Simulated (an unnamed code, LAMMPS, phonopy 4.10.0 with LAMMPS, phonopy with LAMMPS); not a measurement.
# Na2ICl (R-3m): interatomic potentials against DFT phonons, part 3 of 5

Wanted: phonons and thermal properties of Na2ICl (R-3m) from fitted potentials, beside DFT.

unnamed code; DFT PBE, scalar-relativistic, plane waves, PAW (first level; the others are named where they enter).

So far, highest frequency (cm⁻¹): step 6 (reference phonons by linear response) 204.

The structure was built from a prototype and need not be the compound's stable phase.

## (9) From forces to phonons, LAMMPS embedded-ion method (alkali halides) (own cell)

Level of this step: embedded-ion method (alkali halides) interatomic potential (phonopy 4.10.0 with LAMMPS).

Forces over shifts give the constants, symmetry fills in the rest, and the drift of the forces is removed so that the acoustic modes vanish at Γ. Only wavevectors that fit the supercell are exact.

File phonons.py:

```python
import numpy as np
import phonopy

ph = phonopy.load('phonopy_disp.yaml', produce_fc=False, is_nac=False)
f = np.load('forces.npy')
ph.forces = f - f.mean(axis=1, keepdims=True)
ph.produce_force_constants()
ph.symmetrize_force_constants()
ph.run_mesh([3, 3, 3], is_gamma_center=True)
for q, w, x in zip(ph.mesh.qpoints, ph.mesh.weights, ph.mesh.frequencies):
    print('q', np.round(q, 4), 'weight', w, 'THz', np.round(x, 3))
ph.run_mesh([15, 15, 15], is_gamma_center=True)
ph.run_thermal_properties(temperatures=[100, 300], cutoff_frequency=0.05)
for t, F, S, C in zip(*ph.thermal_properties.thermal_properties):
    print(f'T {t:.0f} K  F {F:.3f} kJ/mol  S {S:.3f} J/K/mol  Cv {C:.3f} J/K/mol')
```

The run is started by

```
$ python phonons.py
```

Output:

```text
q [0. 0. 0.] weight 1 THz [0.    0.    0.    4.014 4.014 6.105 6.486 6.486 7.462 7.462 7.477 8.625]
q [0.3333 0.     0.    ] weight 6 THz [2.943 2.994 4.852 4.973 5.887 6.041 6.539 6.941 7.484 7.676 8.147 8.263]
q [0.3333 0.3333 0.    ] weight 6 THz [2.608 2.957 4.729 4.787 5.879 6.114 6.462 6.952 7.595 7.777 8.145 8.379]
q [-0.3333  0.3333  0.    ] weight 6 THz [2.964 4.732 4.928 6.331 6.374 6.411 6.63  6.697 7.289 8.086 8.181 8.236]
q [0.3333 0.3333 0.3333] weight 2 THz [1.692 1.692 2.876 3.532 3.532 5.476 6.531 6.531 7.474 7.474 7.555 8.466]
q [0.6667 0.3333 0.3333] weight 6 THz [2.817 3.181 4.427 4.712 6.291 6.355 6.449 6.92  7.404 7.822 8.052 8.218]
T 100 K  F 13.499 kJ/mol  S 29.684 J/K/mol  Cv 52.475 J/K/mol
T 300 K  F -1.641 kJ/mol  S 113.530 J/K/mol  Cv 91.810 J/K/mol
```

Worked out from the results:

| Property | Result |
| --- | --- |
| mean frequency | 201.3 cm⁻¹ |
| Debye temperature (second moment) | 391 K |
| logarithmic mean frequency | 189.3 cm⁻¹ |
| highest optical zone-centre mode (no LO-TO term) | 287.7 cm⁻¹ |
| lowest optical zone-centre mode | 133.9 cm⁻¹ |
| lowest mode on the q mesh (acoustic ones at the zone centre apart) | 56.44 cm⁻¹ |
| zero-point energy per atom | 37.44 meV |
| heat capacity at 300 K | 22.95 J/(mol atoms K) |
| vibrational entropy at 300 K | 28.39 J/(mol atoms K) |

No LO-TO term; unit eigenvectors of the mass-weighted matrix. The modes at Γ (shares of kinetic energy by element, %):

```
mode  frequency (cm⁻¹)  Na %  Cl %  I %
   1               0.0    22    17   61
   2               0.0    22    17   61
   3               0.0    22    17   61
   4             133.9    20    42   38
   5             133.9    20    42   38
   6             203.6    66     2   32
   7             216.3   100     0    0
   8             216.3   100     0    0
   9             248.9    58    41    1
  10             248.9    58    41    1
  11             249.4   100     0    0
  12             287.7    12    81    7
```

Displacements in mode 4 (133.9 cm⁻¹), the largest set to 1:
```
Na1  0.08  0.61  0.00
Na2  0.08  0.61  0.00
Cl3  0.13  1.00  0.00
I4  -0.06 -0.50  0.00
```

Displacements in mode 12 (287.7 cm⁻¹), the largest set to 1:
```
Na1  0.00  0.00 -0.33
Na2  0.00  0.00 -0.33
Cl3  0.00  0.00  1.00
I4   0.00  0.00 -0.16
```

Frequencies (cm⁻¹) at each irreducible wavevector; negative means imaginary. Frequencies by wavevector:

```
       q (fractions)  star  mode 1  mode 2  mode 3  mode 4  mode 10  mode 11  mode 12
               0 0 0     1       0       0       0   133.9    248.9    249.4    287.7
          0.3333 0 0     6   98.16   99.88   161.8   165.9    256.1    271.7    275.6
     0.3333 0.3333 0     6   86.99   98.64   157.7   159.7    259.4    271.7    279.5
    -0.3333 0.3333 0     6   98.87   157.9   164.4   211.2    269.7    272.9    274.7
0.3333 0.3333 0.3333     2   56.44   56.44   95.93   117.8    249.3      252    282.4
0.6667 0.3333 0.3333     6   93.96   106.1   147.7   157.2    260.9    268.6    274.1
```

Phonopy, no LO-TO term. Phonon branches along the path, in cm⁻¹:

```
     point  branch 1  branch 2  branch 3  branch 4  branch 9  branch 10  branch 11  branch 12
         Γ         0         0         0       134       249        249        249        288
   halfway        44        44        75       124       249        249        251        284
         T        70        70       109       109       250        250        254        280
   halfway        90       106       128       149       248        260        266        274
        H2        96       159       160       209       245        269        273        274
jump to H0        96       159       160       209       245        269        273        274
   halfway       108       136       177       194       244        270        270        273
         L       112       115       172       183       253        258        268        275
   halfway        81        81       139       152       249        254        266        280
         Γ         0         0         0       134       249        249        249        288
   halfway        86       100       154       164       250        262        266        279
        S0        98       160       161       211       244        269        273        275
jump to S2        98       160       161       211       244        269        273        275
   halfway        90       131       166       188       247        266        274        280
         F        88       114       167       174       247        265        276        282
   halfway        76        80       142       150       252        255        265        281
         Γ         0         0         0       134       249        249        249        288
```

The phonon density of states has structure finer than the step of the table below, so its rows give means over 10 cm⁻¹, whole bins alone (the curve runs from -10 to 306 cm⁻¹). Peaks (cm⁻¹: height): Cl 173.0: 0.0191, 274.5: 0.105; I 91.5: 0.0432, 137.2: 0.0197, 167.1: 0.0211, 220.8: 0.0140; Na 218.8: 0.129, 248.6: 0.131, 264.5: 0.0548.

Phonopy on the run's constants, 15x15x15 mesh, Gaussian sigma 2.3 cm-1. Table of phonon density of states by wavenumber; means over each step; values in 1/cm⁻¹/cell:

```
wavenumber (cm⁻¹)       Cl        I       Na
                0   1.7e-5   5.2e-5   1.7e-5
               10   2.0e-5   6.4e-5   2.4e-5
               20   1.2e-4   4.4e-4   1.5e-4
               30   1.9e-4   7.2e-4   2.5e-4
               40   4.7e-4  0.00192   6.2e-4
               50   6.1e-4  0.00274   8.1e-4
               60   9.4e-4  0.00487  0.00127
               70  0.00123  0.00788  0.00168
               80  0.00185   0.0141  0.00258
               90  0.00357   0.0374  0.00465
              100  0.00269   0.0389  0.00355
              110  0.00148   0.0304  0.00275
              120  0.00204   0.0192  0.00274
              130  0.00432   0.0166  0.00418
              140  0.00715   0.0162  0.00618
              150  0.00848   0.0161  0.00777
              160   0.0116   0.0169   0.0110
              170   0.0173   0.0192   0.0161
              180   0.0127  0.00888   0.0144
              190  0.00930  0.00378   0.0188
              200   0.0104  0.00756   0.0364
              210   0.0111  0.00800   0.0762
              220  0.00986   0.0116    0.109
              230   0.0131  0.00283   0.0452
              240  0.00598   9.7e-4   0.0241
              250   0.0121  0.00345   0.0919
              260   0.0259  0.00179   0.0457
              270   0.0718  0.00345   0.0524
              280   0.0509  0.00388   0.0194
              290  0.00286   2.4e-4   5.6e-4
              300   7.0e-7        0        0
```

Harmonic thermodynamic functions per atom, summed by phonopy over a mesh off the zone centre; melting is ignored. Thermodynamic functions:

```
T (K)  F_vib (meV/atom)  S (J/mol-atom/K)  C_V (J/mol-atom/K)
    0             37.44                 0                   0
   50             37.22              1.64               4.215
  100             34.97             7.428               13.12
  200             20.77             19.48               20.79
  300             -4.27             28.39               22.95
  400            -37.33             35.13               23.79
  500            -76.61             40.48                24.2
  600            -120.9             44.92               24.42
  700            -169.5             48.69               24.56
  800            -221.7             51.98               24.65
  900            -277.1             54.89               24.71
 1000            -335.4             57.49               24.75
```

The highest optical mode at Γ goes from 183 cm⁻¹ in the first level to 288 cm⁻¹, in a cell 3.0 % smaller.

## (10) Side by side: unnamed-code PBE and LAMMPS embedded-ion method (alkali halides) (own cell)

Modes are matched by rank at each shared wavevector, so modes of unlike symmetry can be paired where their order differs.

Numbers from this step:

| Property | Result |
| --- | --- |
| root-mean-square difference | 106.3 cm⁻¹ |
| largest difference | 133.9 cm⁻¹ |

Mode numbers are those of the first run; the acoustic modes at Γ are left out. Frequencies side by side, by row:

```
q (reciprocal lattice)  mode  unnamed PBE (cm⁻¹)  LAMMPS embedded-ion method (alkali halides) (own cell) (cm⁻¹)
                 0 0 0     4              69.49                                                          133.9
                 0 0 0     5              69.49                                                          133.9
                 0 0 0     6              108.6                                                          203.6
                 0 0 0     7              108.6                                                          216.3
                 0 0 0     8              110.3                                                          216.3
                 0 0 0     9                115                                                          248.9
                 0 0 0    10                115                                                          248.9
                 0 0 0    11                128                                                          249.4
                 0 0 0    12              182.8                                                          287.7
```

Differences on the mesh leave out the acoustic modes at Γ and count each listed wavevector once.

The two meshes share Γ alone, where the optical modes differ by 133.9 cm⁻¹ at most.

## (11) Quasi-harmonic step, LAMMPS embedded-ion method (alkali halides) (own cell)

Phonon frequencies change with the volume, most of them softening as the cell grows, which shifts the minimum of the free energy with temperature; eight volumes from 97 to 107.5 % of the relaxed one are tried.

File qha.py:

```python
import os
import numpy as np
from ase.io import read, write
from ase.calculators.lammpslib import LAMMPSlib
import json
from ase import Atoms
from ase.constraints import FixSymmetry
from ase.filters import FrechetCellFilter
from ase.optimize import BFGS
from phonopy import Phonopy, PhonopyQHA
from phonopy.structure.atoms import PhonopyAtoms

def calculator(label):
    return LAMMPSlib(lmpcmds=['pair_style eim', 'pair_coeff * * Na Cl Id ffield.eim Na Cl Id'],
                     atom_types={'Na': 1, 'Cl': 2, 'I': 3}, lammps_header=['units metal', 'atom_style charge', 'atom_modify map array sort 0 0'], log_file=label + '.lammps', keep_alive=True)

def forces_on(cells, stem):
    out = []
    for i, c in enumerate(cells):
        if c is None:
            out.append(np.zeros((natoms, 3)))
            continue
        atoms = Atoms(c.symbols, cell=c.cell, scaled_positions=c.scaled_positions, pbc=True)
        atoms.calc = calculator(stem)
        f = atoms.get_forces()
        out.append(f - f.mean(axis=0))
    return np.array(out)

S = [3, 3, 3]
start = read('POSCAR')
n, natoms = len(start), len(start) * 27
temperatures = np.arange(0, 1011, 10.0)
volumes, energies, F, entropy, cv, top = [], [], [], [], [], []
for x in [0.97, 0.985, 1.0, 1.015, 1.03, 1.045, 1.06, 1.075]:
    atoms = start.repeat(S)
    atoms.set_cell(atoms.cell * x ** (1 / 3), scale_atoms=True)
    atoms.calc = calculator('static')
    atoms.set_constraint(FixSymmetry(atoms, symprec=1e-3))
    BFGS(FrechetCellFilter(atoms, constant_volume=True), logfile=None).run(fmax=0.002, steps=60)
    energy = atoms.get_potential_energy()
    cell = atoms.cell[:] / np.array(S)[:, None]
    unit = PhonopyAtoms(symbols=start.get_chemical_symbols(), cell=cell, positions=atoms.positions[:n])
    ph = Phonopy(unit, supercell_matrix=S, primitive_matrix='P', symprec=1e-4)
    ph.generate_displacements(distance=0.02)
    ph.forces = forces_on(ph.supercells_with_displacements, 'disp')
    ph.produce_force_constants()
    ph.symmetrize_force_constants()
    ph.run_mesh([14, 14, 14])
    low, high = ph.mesh.frequencies.min(), ph.mesh.frequencies.max()
    print(f'V/V0 {x:.3f}  E {energy / 27:.6f} eV  lowest {low:.3f} THz  highest {high:.3f} THz', flush=True)
    if low < -0.05:
        continue
    ph.run_thermal_properties(temperatures=temperatures)
    d = ph.get_thermal_properties_dict()
    volumes.append(atoms.get_volume() / 27)
    energies.append(energy / 27)
    F.append(d['free_energy'])
    entropy.append(d['entropy'])
    cv.append(d['heat_capacity'])
    top.append(high)
if len(volumes) < 5:
    raise RuntimeError('too few stable volumes for a fit')
qha = PhonopyQHA(volumes=volumes, electronic_energies=energies, temperatures=temperatures, free_energy=np.array(F).T,
                 cv=np.array(cv).T, entropy=np.array(entropy).T, eos='vinet', t_max=1000)
print('static bulk modulus', round(qha.bulk_modulus * 160.2177, 2), 'GPa')
rows = list(zip(temperatures, qha.volume_temperature, qha.thermal_expansion, qha.bulk_modulus_temperature, qha.heat_capacity_P_numerical, qha.gruneisen_temperature))
for t, v, a, b, cp, g in rows[::10]:
    print(f'T {t:5.0f} K  V {v:9.4f} A^3  alpha_V {a * 1e6:8.3f} 1e-6/K  B {b:8.2f} GPa  Cp {cp:8.3f} J/K/mol  gamma {g:7.3f}')
json.dump(dict(rows=np.array(rows).tolist(), volumes=volumes, energies=energies, top=top, b0=qha.bulk_modulus * 160.2177), open('qha.json', 'w'))
```

File POSCAR:

```
Na Cl I 
 1.0000000000000000
     2.1585265882541260    1.2462259067814851    6.9213787999999994
    -2.1585265882541269    1.2462259067814863    6.9213787999999994
     0.0000000000000000   -2.4924518135629672    6.9213787999999985
 Na  Cl  I  
   2   1   1
Direct
  0.7376175999999999  0.7376176000000001  0.7376176000000000
  0.2623824000000000  0.2623824000000000  0.2623824000000000
  0.0000000000000000 -0.0000000000000000 -0.0000000000000000
  0.4999999999999999  0.5000000000000002  0.4999999999999999
```

The run is started by

```
$ python qha.py
```

Output:

```text
V/V0 0.970  E -11.285433 eV  lowest 0.211 THz  highest 9.166 THz
V/V0 0.985  E -11.305030 eV  lowest 0.202 THz  highest 8.888 THz
V/V0 1.000  E -11.311326 eV  lowest 0.194 THz  highest 8.623 THz
V/V0 1.015  E -11.305446 eV  lowest 0.187 THz  highest 8.370 THz
V/V0 1.030  E -11.288500 eV  lowest 0.180 THz  highest 8.128 THz
V/V0 1.045  E -11.261678 eV  lowest 0.168 THz  highest 7.898 THz
V/V0 1.060  E -11.225942 eV  lowest 0.167 THz  highest 7.677 THz
V/V0 1.075  E -11.182097 eV  lowest 0.161 THz  highest 7.467 THz
static bulk modulus 77.38 GPa
T     0 K  V  112.3966 A^3  alpha_V    0.000 1e-6/K  B    75.94 GPa  Cp    0.000 J/K/mol  gamma   0.000
T   100 K  V  112.4846 A^3  alpha_V   21.145 1e-6/K  B    75.41 GPa  Cp   53.528 J/K/mol  gamma   2.025
T   200 K  V  112.8186 A^3  alpha_V   35.171 1e-6/K  B    73.96 GPa  Cp   85.052 J/K/mol  gamma   2.109
T   300 K  V  113.2460 A^3  alpha_V   39.783 1e-6/K  B    72.43 GPa  Cp   94.635 J/K/mol  gamma   2.130
T   400 K  V  113.7116 A^3  alpha_V   42.065 1e-6/K  B    70.94 GPa  Cp   98.971 J/K/mol  gamma   2.139
T   500 K  V  114.1999 A^3  alpha_V   43.552 1e-6/K  B    69.51 GPa  Cp  101.613 J/K/mol  gamma   2.145
T   600 K  V  114.7051 A^3  alpha_V   44.690 1e-6/K  B    68.15 GPa  Cp  103.568 J/K/mol  gamma   2.148
T   700 K  V  115.2244 A^3  alpha_V   45.623 1e-6/K  B    66.85 GPa  Cp  105.201 J/K/mol  gamma   2.150
T   800 K  V  115.7560 A^3  alpha_V   46.421 1e-6/K  B    65.63 GPa  Cp  106.760 J/K/mol  gamma   2.150
T   900 K  V  116.2987 A^3  alpha_V   47.104 1e-6/K  B    64.49 GPa  Cp  108.032 J/K/mol  gamma   2.149
T  1000 K  V  116.8513 A^3  alpha_V   47.690 1e-6/K  B    63.42 GPa  Cp  109.164 J/K/mol  gamma   2.146
```

Worked out from the results:

```
volume expansion coefficient at 300 K      : 39.78 1e-6/K
thermodynamic Grüneisen parameter at 300 K : 2.13
bulk modulus at 300 K                      : 72.43 GPa
static bulk modulus                        : 77.38 GPa
```

Volumes computed:

```
volume (Å³/atom)  static energy less the lowest (meV/atom)  highest mode on the 14³ mesh (cm⁻¹)
           27.09                                      6.47                                305.7
           27.51                                      1.57                                296.5
           27.93                                         0                                287.6
           28.35                                      1.47                                279.2
           28.77                                      5.71                                271.1
           29.18                                     12.41                                263.5
            29.6                                     21.35                                256.1
           30.02                                     32.31                                249.1
```

Quasi-harmonic results:

```
T (K)  volume (Å³/atom)  alpha_V (1e-6/K)  B (GPa)  C_P (J/mol-atom/K)  Grueneisen parameter
    0              28.1                 0    75.94                   0                     –
  100             28.12             21.15    75.41               13.38                 2.025
  200              28.2             35.17    73.96               21.26                 2.109
  300             28.31             39.78    72.43               23.66                  2.13
  400             28.43             42.07    70.94               24.74                 2.139
  500             28.55             43.55    69.51                25.4                 2.145
  600             28.68             44.69    68.15               25.89                 2.148
  700             28.81             45.62    66.85                26.3                  2.15
  800             28.94             46.42    65.63               26.69                  2.15
  900             29.07              47.1    64.49               27.01                 2.149
 1000             29.21             47.69    63.42               27.29                 2.146
```

Quasi-harmonic, Vinet fit. Table of volume expansion coefficient by temperature:

```
temperature (K)  volume expansion coefficient (1e-6/K)
              0                                      0
             50                                   6.27
            100                                   21.1
            150                                   30.3
            200                                   35.2
            250                                   38.0
            300                                   39.8
            350                                   41.1
            400                                   42.1
            450                                   42.9
            500                                   43.6
            550                                   44.2
            600                                   44.7
            650                                   45.2
            700                                   45.6
            750                                   46.0
            800                                   46.4
            850                                   46.8
            900                                   47.1
            950                                   47.4
           1000                                   47.7
```

At 300 K the volume expansion is 39.78 × 10⁻⁶ K⁻¹, with a Grüneisen parameter of 2.1; zero-point motion and heat have moved the bulk modulus from 77.38 to 72.43 GPa. This potential is several times too stiff, which these numbers inherit.

(Part 3 of 5 ends here.)

[Host names and launcher messages were left out of these logs when they were recorded.]

[Logs are printed without paths, hosts, clocks, repeated set-up lines and the standing remarks that a program may print on its own settings, such as how far it seeks lower states.]

[Hosts, paths, dates, database ids (printed as entryN), source tags and the programs' standing remarks are cut or masked in the printed files.]
